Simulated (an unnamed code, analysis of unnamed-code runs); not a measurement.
## AlN (F-43m):Hf_Al (−1), core-level shifts

Aim: core-level binding energies of the atoms next to Hf_Al in AlN (F-43m), against far atoms. Model: a cell of 54 host atoms with 1 Al taken out and 1 Hf put in, relaxed beforehand.

Method: plane-wave PAW DFT, PBE; single point of a charged defect supercell with a full core hole on one atom; PAW set soft_1, in the unnamed code.

### 1. The structure

The cell holds 54 atoms: 26 Al, 27 N and 1 Hf. Its edges and angles: a = 9.339 Å, b = 9.339 Å, c = 9.339 Å, α = 60.0°, β = 60.0°, γ = 60.0°. It derives from AlN (space group F-43m). Nearest the centre at fractional (0.333, 0.667, 0.667): Hf35 at 0.01 Å, N36 at 2.02 Å, N30 at 2.02 Å, N18 at 2.03 Å, N34 at 2.04 Å, Al31 at 3.15 Å, Al25 at 3.15 Å, Al13 at 3.15 Å. The cell carries charge −1.

Structure file:

```xyz
54
Lattice="0.0000 6.6037 6.6037 6.6037 0.0000 6.6037 6.6037 6.6037 0.0000" Properties=species:S:1:pos:R:3 pbc="T T T"
Al    0.0064   -0.0073    0.0020
N     1.0950    1.0955    1.1052
Al    2.1978    2.1843    0.0020
N     3.2978    3.2935    1.1020
Al    4.4289    4.3657    0.0187
N     5.5010    5.4966    1.1022
Al    2.1977   -0.0076    2.1937
N     3.2977    1.0923    3.3029
Al    4.3970    2.1916    2.2012
N     5.4998    3.2942    3.3040
Al    6.6026    4.3972    2.2012
N     7.7018    5.4964    3.3028
Al    4.4287    0.0092    4.3754
N     5.5011    1.0926    5.5059
Al    6.6030    2.1916    4.4070
N     7.7020    3.2933    5.5060
Al    8.7851    4.3658    4.3754
N     9.9728    5.4255    5.4352
Al   -0.0024    2.1929    2.2022
N     1.0942    3.2944    3.3042
Al    2.2141    4.3657    2.2331
N     3.2979    5.4966    3.3050
Al    4.4288    6.5801    2.2329
N     5.5000    7.7001    3.3042
Al    2.2143    2.2232    4.3755
N     3.2979    3.2956    5.5059
Al    4.3971    4.3972    4.4067
N     5.4986    5.4964    5.5060
Al    6.5711    6.5796    4.3753
N     7.6305    7.7674    5.4350
Al    4.4286    2.2232    6.5892
N     5.4999    3.2945    7.7092
Al    6.5713    4.3658    6.5892
N     7.6309    5.4256    7.7770
Hf    8.8015    6.5965    6.6055
N     9.9727    7.7672    7.7768
Al   -0.0021    4.3963    4.4059
N     1.0952    5.4935    5.5030
Al    2.1981    6.5965    4.4143
N     3.3011    7.6995    5.5029
Al    4.3985    8.7968    4.4058
N     5.5000    9.8984    5.5024
Al    2.1980    4.4048    6.6058
N     3.3010    5.4934    7.7089
Al    4.3897    6.5962    6.6058
N     5.4989    7.6962    7.7058
Al    6.5711    8.8273    6.6225
N     7.7020    9.8994    7.7059
Al    4.3984    4.3961    8.8059
N     5.4999    5.4927    9.9079
Al    6.5712    6.6128    8.8368
N     7.7021    7.6964    9.9088
Al    8.7855    8.8272    8.8366
N     9.9055    9.8985    9.9079
```

The cell's shortest repeat is 9.3 Å.

### 2. A core hole on one atom

The cell is charged (−1), so each hole is a run of its own, at one more unit of charge.

core.qm1.N_a/input.yaml reads:

```yaml
crystal:
  lattice:
    - [0.0, 6.60374937, 6.60374937]
    - [6.60374937, 0.0, 6.60374937]
    - [6.60374937, 6.60374937, 0.0]
  atoms:
    - { symbol: Al, position: [-0.00088113621, 0.00118828949, -0.00022059729] }
    - { symbol: "N", position: [0.08371596349, 0.0836373083, 0.08217918213] }
    - { symbol: Al, position: [-0.00087269237, 0.00118014275, 0.33163480479] }
    - { symbol: "N", position: [0.0831195295, 0.08376010792, 0.415616838] }
    - { symbol: Al, position: [-0.00336968718, 0.00620189544, 0.66446214495] }
    - { symbol: "N", position: [0.08311981337, 0.08378250243, 0.74922176584] }
    - { symbol: Al, position: [-0.0008821423, 0.33307363684, -0.00027256764] }
    - { symbol: "N", position: [0.08309566831, 0.41705598526, 0.08231518593] }
    - { symbol: Al, position: [-0.00031297386, 0.33364235443, 0.33218419398] }
    - { symbol: "N", position: [0.08316827622, 0.4171501271, 0.41567425785] }
    - { symbol: Al, position: [-0.0003113731, 0.33364372545, 0.66618097779] }
    - { symbol: "N", position: [0.08309045096, 0.41705451557, 0.74922512474] }
    - { symbol: Al, position: [-0.00333668607, 0.66590590414, 0.00473023005] }
    - { symbol: "N", position: [0.08308805907, 0.75066671856, 0.08236730849] }
    - { symbol: Al, position: [-0.00033218058, 0.6676802148, 0.33220229995] }
    - { symbol: "N", position: [0.08309037144, 0.75068475237, 0.41561607254] }
    - { symbol: Al, position: [-0.00331654058, 0.66588685949, 0.66443315541] }
    - { symbol: "N", position: [0.06722309583, 0.75582374699, 0.75434890105] }
    - { symbol: Al, position: [0.33295774998, 0.00052386968, -0.00088717577] }
    - { symbol: "N", position: [0.4167648706, 0.08358571584, 0.08210195786] }
    - { symbol: Al, position: [0.33197931082, 0.00617121419, 0.32911549335] }
    - { symbol: "N", position: [0.41670013575, 0.0837658708, 0.41563824973] }
    - { symbol: Al, position: [0.33195340073, 0.00617885209, 0.66447051095] }
    - { symbol: "N", position: [0.4167554854, 0.08359275985, 0.74926599012] }
    - { symbol: Al, position: [0.33196578898, 0.33061067839, 0.00469212354] }
    - { symbol: "N", position: [0.41670351119, 0.41705321835, 0.08234940913] }
    - { symbol: Al, position: [0.33366202362, 0.33364348118, 0.33219851603] }
    - { symbol: "N", position: [0.41671594044, 0.41704917209, 0.41559971991] }
    - { symbol: Al, position: [0.33191819495, 0.3306356099, 0.66442644783] }
    - { symbol: "N", position: [0.42187548161, 0.40114165005, 0.75433988757] }
    - { symbol: Al, position: [0.33191831769, 0.66587440338, 0.00473942553] }
    - { symbol: "N", position: [0.41672135121, 0.75068344128, 0.08216620122] }
    - { symbol: Al, position: [0.33191092772, 0.66588288473, 0.329202687] }
    - { symbol: "N", position: [0.42185539291, 0.7558098954, 0.39973322677] }
    - { symbol: Hf, position: [0.33318180908, 0.66708034555, 0.66571816852] }
    - { symbol: "N", position: [0.42182575066, 0.75580651881, 0.75435038733] }
    - { symbol: Al, position: [0.66661144516, 0.00056556145, -0.00089088184] }
    - { symbol: "N", position: [0.74967040958, 0.08363716345, 0.08220710676] }
    - { symbol: Al, position: [0.66724388836, 0.00120329405, 0.33165752062] }
    - { symbol: N_a, position: [0.74967206865, 0.08363351111, 0.41624989551] }
    - { symbol: Al, position: [0.66660505777, 0.00056459653, 0.66549080684] }
    - { symbol: "N", position: [0.74963011017, 0.08359457853, 0.74926870127] }
    - { symbol: Al, position: [0.66723999576, 0.33307622088, -0.00023212625] }
    - { symbol: "N", position: [0.74966807948, 0.41768244664, 0.08218786234] }
    - { symbol: Al, position: [0.66722297083, 0.33308659459, 0.33163662012] }
    - { symbol: "N", position: [0.74981301161, 0.41707125827, 0.41561908226] }
    - { symbol: Al, position: [0.67224745725, 0.33059686512, 0.66446303155] }
    - { symbol: "N", position: [0.74982806953, 0.41707545491, 0.74922706313] }
    - { symbol: Al, position: [0.66656373038, 0.66690891799, -0.00085862431] }
    - { symbol: "N", position: [0.74963009945, 0.75071592264, 0.08212800231] }
    - { symbol: Al, position: [0.67222503475, 0.66592924154, 0.32914438265] }
    - { symbol: "N", position: [0.74981320632, 0.75067327409, 0.41564741165] }
    - { symbol: Al, position: [0.67221904261, 0.66590454152, 0.66448048644] }
    - { symbol: "N", position: [0.74963831956, 0.75070104904, 0.74928625366] }
basis:
  ecutwfc: 420
  xc_grid: 2
hamiltonian:
  xc: pbe
  pseudopotentials: { kind: paw, core_hole: { N_a: "1s" }, paw: { folder: soft_1 } }
kpoints:
  mp_grid: { grid: [1, 1, 1] }
magnetization:
  spin_polarized: true
  initial_magnetization: 0
  spin_locking: { lock_magnetization: hard }
scf:
  occupations: { method: fermi_dirac, width: 0.01 }
  max_iter: 60
output: {}
```

Run with:

```console
dft run input.yaml --threads 4 --pin off --max-ram 7536MiB --backend cpu --events-out ev --progress --plain --runs-dir out
```

Numbers of over 12 decimals in the logs are rounded to 6 here.

The program printed:

```text
[... repeated set-up lines and file paths are left out, and long positions are rounded to six places ...]
Engine: dft, aarch64-unknown-linux-gnu
Pseudopotentials: kind: paw
Pseudopotential: Al, paw, valence charge 3, recommended cutoff 420 eV (normal), soft_1/Al.paw
Pseudopotential: N, paw, valence charge 5, recommended cutoff 420 eV (normal), soft_1/N.paw
Pseudopotential: Hf, paw, valence charge 26, recommended cutoff 420 eV (normal), soft_1/Hf.paw
Pseudopotential: N_a, paw, valence charge 6, recommended cutoff 420 eV (normal), soft_1/N.paw, 1s core hole on 1 atom (core spin parallel to the valence's): core energy change +497.568866 eV an atom, in the total energy; [...]
Several datasets of one element share the cell: N, N_a
Functional definition: PBE
  parameter kappa = 0.804
  parameter beta = 0.066725
  exchange = pbe_x(kappa = kappa, mu = beta*pi^2/3)
  correlation = pbe_c(beta = beta)
Crystal: 54 atoms, lattice volume = 575.972 Å³
Basis set: ecut = 420 eV, 11191 PW (Γ), exchange–correlation on 128×128×128 points (8 copies of the dense FFT grid, shifted against one another)
Bands: 174, of which v1, the nominal top of the filled ones, is band 120 counted from 1 (119 counted from 0)
Symmetry: 1 space group operations
Space group: P1 (ITA 1), of the structure as read, at distance tolerance 8.3e-5 Å
k-points: 1
Non-local potential: Al, projectors of the file, l = 0: 2, l = 1: 2, l = 2: 1
Non-local potential: N, projectors of the file, l = 0: 2, l = 1: 2, l = 2: 1
Non-local potential: Hf, projectors of the file, l = 0: 3, l = 1: 2, l = 2: 2, l = 3: 3
Non-local potential: N_a, projectors of the file, l = 0: 2, l = 1: 2, l = 2: 1
PAW form: soft (Blöchl's): semilocal exchange-correlation on the pseudo side does not see the compensation charge
PAW one-centre angular grid: Al, 110 points (default); XC on 64 Gauss nodes
PAW one-centre angular grid: N, 110 points (default); XC on 64 Gauss nodes
PAW one-centre angular grid: Hf, 590 points (default); XC on 64 Gauss nodes
PAW one-centre angular grid: N_a, 110 points (default); XC on its mesh's 2281 points in the sphere
Initial density: superposition of atomic densities (chi_scale 0.1, normalization cell, long waves kept (reshape's long-wave potential 0.44 eV rms))
Initial wavefunctions: pseudopotential atomic-orbital guess
Functional: x = pbe(κ = 0.804, μ = 0.219515), c = pbe(β = 0.066725)
SCF iter   1: F=—  HF=-39790.312009 eV  |F-HF|=—  |Δ(HF+E_count)|=         —  Δρ=7.10e-2 (↑7.10e-2 ↓7.10e-2)  dr2=2.03e2  dr2_m=5.21e-8  M=0.000 μB ∫|m|=0.000 μB  β_m=0.30  ethr=3.10e-3  ⟨swp⟩=6.0  Hψ=1450  notcnv=0  defer=42
preconditioner: auto → Kerker (q_TF=auto, 2.358 Å⁻¹)  [metal: Δε(μ)=0.000 eV  Ē_g=13.480 eV  σ=0.010 eV  W_gap=0.00  n_scr=136 (ndim 8)  ℏωp=22.8 eV  f_vac=0.000  D(μ)=100.00/eV (n_scr^D=1686)]
spin=Collinear: Kerker preconditioning applied to the charge; magnetization (m = ρ↑ − ρ↓) channel mixes plain (no charge-response kernel on spin).
SCF iter   2: F=—  HF=-39757.158235 eV  |F-HF|=—  |Δ(HF+E_count)|=    3.32e1  Δρ=4.30e-2 (↑4.30e-2 ↓4.29e-2)  dr2=9.20e1  dr2_m=4.97e-2  M=-0.000 μB ∫|m|=0.249 μB  β_m=0.51  ethr=3.10e-3  ⟨swp⟩=3.0  Hψ=660  notcnv=0  defer=98
SCF iter   3: F=—  HF=-39735.473610 eV  |F-HF|=—  |Δ(HF+E_count)|=    2.17e1  Δρ=1.41e-2 (↑1.41e-2 ↓1.41e-2)  dr2=6.45e0  dr2_m=7.30e-4  M=0.000 μB ∫|m|=0.354 μB  β_m=0.55  ethr=3.10e-3  ⟨swp⟩=3.0  Hψ=662  notcnv=0  defer=98
SCF iter   4: F=—  HF=-39734.800142 eV  |F-HF|=—  |Δ(HF+E_count)|=   6.73e-1  Δρ=7.17e-3 (↑7.15e-3 ↓7.17e-3)  dr2=2.42e0  dr2_m=4.52e-5  M=0.000 μB ∫|m|=0.377 μB  β_m=0.69  ethr=2.69e-3  ⟨swp⟩=4.0  Hψ=678  notcnv=0  defer=86
SCF iter   5: F=—  HF=-39734.521255 eV  |F-HF|=—  |Δ(HF+E_count)|=   2.79e-1  Δρ=1.90e-3 (↑1.90e-3 ↓1.89e-3)  dr2=4.62e-1  dr2_m=3.92e-5  M=0.000 μB ∫|m|=0.394 μB  β_m=0.70  ethr=1.01e-3  ⟨swp⟩=3.0  Hψ=536  notcnv=0  defer=86
SCF iter   6: F=—  HF=-39734.416394 eV  |F-HF|=—  |Δ(HF+E_count)|=   1.05e-1  Δρ=1.36e-3 (↑1.36e-3 ↓1.36e-3)  dr2=1.51e-1  dr2_m=9.55e-6  M=0.000 μB ∫|m|=0.403 μB  β_m=0.77  ethr=1.92e-4  ⟨swp⟩=2.0  Hψ=602  notcnv=0  defer=86
SCF iter   7: F=—  HF=-39734.378912 eV  |F-HF|=—  |Δ(HF+E_count)|=   3.75e-2  Δρ=8.18e-4 (↑8.18e-4 ↓8.10e-4)  dr2=2.91e-2  dr2_m=1.21e-5  M=0.000 μB ∫|m|=0.408 μB  β_m=0.80  ethr=6.28e-5  ⟨swp⟩=3.5  Hψ=548  notcnv=0  defer=86
SCF iter   8: F=—  HF=-39734.372945 eV  |F-HF|=—  |Δ(HF+E_count)|=   5.97e-3  Δρ=4.39e-4 (↑4.34e-4 ↓4.39e-4)  dr2=7.72e-3  dr2_m=8.22e-6  M=0.000 μB ∫|m|=0.411 μB  β_m=0.73  ethr=1.21e-5  ⟨swp⟩=3.0  Hψ=500  notcnv=0  defer=86
SCF iter   9: F=—  HF=-39734.371193 eV  |F-HF|=—  |Δ(HF+E_count)|=   1.75e-3  Δρ=1.39e-4 (↑1.39e-4 ↓1.37e-4)  dr2=9.66e-4  dr2_m=2.43e-6  M=0.000 μB ∫|m|=0.412 μB  β_m=0.87  ethr=3.22e-6  ⟨swp⟩=3.0  Hψ=445  notcnv=0  defer=86
SCF iter  10: F=—  HF=-39734.371080 eV  |F-HF|=—  |Δ(HF+E_count)|=   1.13e-4  Δρ=7.87e-5 (↑7.45e-5 ↓7.87e-5)  dr2=1.64e-4  dr2_m=2.29e-7  M=0.000 μB ∫|m|=0.414 μB  β_m=0.83  ethr=4.02e-7  ⟨swp⟩=2.0  Hψ=509  notcnv=0  defer=86
SCF iter  11: F=—  HF=-39734.371075 eV  |F-HF|=—  |Δ(HF+E_count)|=   5.31e-6  Δρ=2.77e-5 (↑2.77e-5 ↓2.61e-5)  dr2=1.64e-5  dr2_m=4.96e-8  M=0.000 μB ∫|m|=0.414 μB  β_m=0.77  ethr=6.81e-8  ⟨swp⟩=2.0  Hψ=494  notcnv=0  defer=86
SCF iter  12: F=—  HF=-39734.371621 eV  |F-HF|=—  |Δ(HF+E_count)|=   5.46e-4  Δρ=9.47e-6 (↑8.89e-6 ↓9.47e-6)  dr2=1.74e-6  dr2_m=7.42e-9  M=0.000 μB ∫|m|=0.414 μB  β_m=0.73  ethr=6.84e-9  ⟨swp⟩=2.0  Hψ=580  notcnv=0  defer=86
SCF iter  13: F=—  HF=-39734.371621 eV  |F-HF|=—  |Δ(HF+E_count)|=   6.11e-8  Δρ=3.06e-6 (↑3.06e-6 ↓3.01e-6)  dr2=1.88e-7  dr2_m=2.17e-9  M=0.000 μB ∫|m|=0.414 μB  β_m=0.78  ethr=7.26e-10  ⟨swp⟩=2.0  Hψ=492  notcnv=0  defer=86
SCF iter  14: F=-39734.371621 eV  HF=-39734.371621 eV  |F-HF|=5.40e-8  |Δ(HF+E_count)|=   5.01e-8  Δρ=1.12e-6 (↑1.03e-6 ↓1.12e-6)  dr2=2.27e-8  dr2_m=1.46e-10  M=0.000 μB ∫|m|=0.414 μB  ethr=4.17e-11  ⟨swp⟩=3.0  Hψ=710  notcnv=0
SCF 1 converged in 14 iterations: F = -39734.371621 eV  dr2 = 2.27e-8
  greatest PAW one-centre occupation: 0.999 electrons in one spin orbital (limit 2), on the Hf atom at site 34 (counted from 0), in its partial waves of l = 0
SCF converged after 14 iterations
Stability checked in part: among states of this total moment the steps that led to this state did not find it unstable. No probe was made; neither looks for a lower state of another moment (fixed_total_moment; see scf.lower_state_search)
Magnetization: 0.0000 μB (120.0000 up, 120.0000 down)
Absolute magnetization: 0.4153 μB (∫|ρ↑−ρ↓|, with the PAW one-centre terms)
Spin contamination: 0.0167 ħ² per cell (⟨S²⟩ above its minimum at these occupations)
Per-site moments (μB) at R_I (Å): [(-0.000234405, 0.784637), (-0.00257285, 0.783980), (-0.0027741, 0.784666), [... 51 left out ...]
Free energy (F): -39734.371621 eV
Harris-Foulkes:  -39734.371621 eV  (|F-HF|=5.40e-8)
Internal energy: -39734.371621 eV  (E = F + TS)
E sigma→0 (E₀):  -39734.371621 eV
Fermi energy:    11.375396 (↑ 11.341880, ↓ 11.379515) eV
--- Per-component energies (eV) ---
  E_band       = 236.523920
  E_kinetic    = 4668.586180
  E_local      = -16119.071729  (includes V_loc(G=0)·N_el)
  E_nonlocal   = 1268.696825
  E_hartree    = 7135.465415
  E_xc         = -2914.845989
  E_vxc        = -3130.481307  (∫ρ·V_xc dr)
  E_paw        = -23327.501324  (= ΣΔE_a)
  E_vpaw       = -722.149365  (= ΣTr[D̂ρ^β])
  E_aug_tail   = 0.023369  (compensation charges beyond the density's cutoff)
  E_ewald      = -10943.293234
  E_core_change = 497.568866  (= ΣΔE_core)
  E_smearing   = -0.000000  (= −TS)
  E_closure    = -0.000000  (closes the sum)
  Σ components = -39734.371621   (vs F -39734.371621, Δ=0.00e0)
```

The job ended after 14 s (4 threads of Arm Neoverse N1, shared host; peak memory 0.94 GiB).

In the SCF lines HF is the Harris–Foulkes energy and dr2 the Hartree energy of the density residual, in eV; the loop may stop once dr2 is under the threshold and the program's other checks hold. Hψ counts applications of the Hamiltonian.

### 3. The other atoms

The same input with the label on another atom. Differences of total energies between atoms of one element are shifts of the binding energy; the hole's own image term cancels, but its interaction with the images of the charged defect depends on where it sits, and is left in.

| atom | shell | distance (Å) | shift from the farthest atom (eV) | time |
| --- | --- | --- | --- | --- |
| Al31 | 2p | 3.15 | -0.02 | 40 s |
| Al43 | 2p | 4.41 | -0.04 | 15 s |
| Al41 | 2p | 5.39 | +0.00 | 14 s |
| N36 | 1s | 2.02 | +0.29 | 2.4 min |
| N26 | 1s | 3.64 | +0.01 | 20 s |
| N40 | 1s | 5.72 | +0.00 | 14 s |

### 4. Summary of results

```json
{"shift of N 1s on N36, 2.0 Å from the centre": "+0.29 eV", "shift of Al 2p on Al43, 4.4 Å from the centre": "-0.04 eV", "shift of Al 2p on Al31, 3.1 Å from the centre": "-0.02 eV", "shift of N 1s on N26, 3.6 Å from the centre": "+0.01 eV"}
```

What this shows: The largest shift is +0.29 eV, on N36: the images of the charged defect can move it by tenths of an eV, so its size isn't settled. Total-energy differences hold the final-state screening. The far atom is only some ångströms off, so it stands for the bulk roughly; holes see their images. What this leaves open: sampling at the zone centre alone can move energies of charged and open-shell states by tenths of an eV or more in cells of this size; PBE makes the gap too small and tends to spread out bound carriers; spin–orbit coupling, which can matter with heavy atoms, is left out.

[Logs are printed without paths, hosts, clocks, repeated set-up lines and the standing remarks that a program may print on its own settings, such as how far it seeks lower states.]

[Hosts, paths, dates, database ids (printed as entryN), source tags and the programs' standing remarks are cut or masked in the printed files.]

[For some hosts the program warned that the k-mesh of the response run may be too coarse for force constants and the static dielectric constant; such warnings are not shown here.]
